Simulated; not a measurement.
GeH/GeH/GeH (chair multilayer), computed twice by G0W0.

The cell holds 12 atoms: 6 Ge and 6 H. Its edges and angles: a = 4.048 Å, b = 4.048 Å, c = 50.200 Å, α = 90.0°, β = 90.0°, γ = 120.0°. Regions: layer 1 (GeH), 4 atoms (2 Ge and 2 H); layer 2 (GeH), 4 atoms (2 Ge and 2 H); layer 3 (GeH), 4 atoms (2 Ge and 2 H). Vacuum lies along c.

```xyz
12
Lattice="4.0482 0.0000 0.0000 -2.0241 3.5059 0.0000 0.0000 0.0000 50.2000" Properties=species:S:1:pos:R:3
Ge    0.0000    2.3373   20.6438
Ge    2.0241    1.1686   19.9096
H     0.0000    2.3373   22.1903
H     2.0241    1.1686   18.3593
Ge    0.0000    2.3373   25.4644
Ge    2.0241    1.1686   24.7356
H     0.0000    2.3373   27.0112
H     2.0241    1.1686   23.1888
Ge    0.0000    2.3373   30.2904
Ge    2.0241    1.1686   29.5562
H     0.0000    2.3373   31.8407
H     2.0241    1.1686   28.0097
```

The structure was relaxed with PBE-D3(BJ). The runs that relaxed it are not among those shown.

The first (start PBE, 3×3×1 mesh, 571 empty bands, screening to 50 eV, PAW set soft_1 files; 4 threads of AMD EPYC 9R45, shared host) gave, on its mesh: starting gap 0.88 eV, G0W0 gap 1.52 eV, mean of 1 + 4πα/V (set by the cell height) 15.73, 35 s.

The second changes empty bands from 571 to 239 and screening cutoff (eV) from 50.0 to 28. What does it give?

It gave: starting gap 0.88 eV, G0W0 gap 1.38 eV, mean of 1 + 4πα/V (set by the cell height) 17.19, 12 s. The G0W0 gap moves by −0.13 eV, +0.00 eV from the start and −0.13 eV from the correction. Σc changes by +0.32 eV at the valence top and +0.19 eV at the conduction bottom, and Σx − Vxc between them by +0.00 eV.

Limits: not at the basis limit; coarse mesh for a sheet; no spin-orbit coupling.

[Paths, hosts, dates, memory and timing lines, banners, echoed tables and standing remarks are left out of the program output.]

[Logs are printed without paths, hosts, clocks, repeated set-up lines and the standing remarks that a program may print on its own settings, such as how far it seeks lower states.]

[Runs of the session that timed out or met a known fault of the program may be left out.]

[Cells called generated may have been cut or substituted from an entry of the Crystallography Open Database or the Materials Project.]

[Hosts, paths, dates, database ids (printed as entryN), source tags and the programs' standing remarks are cut or masked in the printed files.]
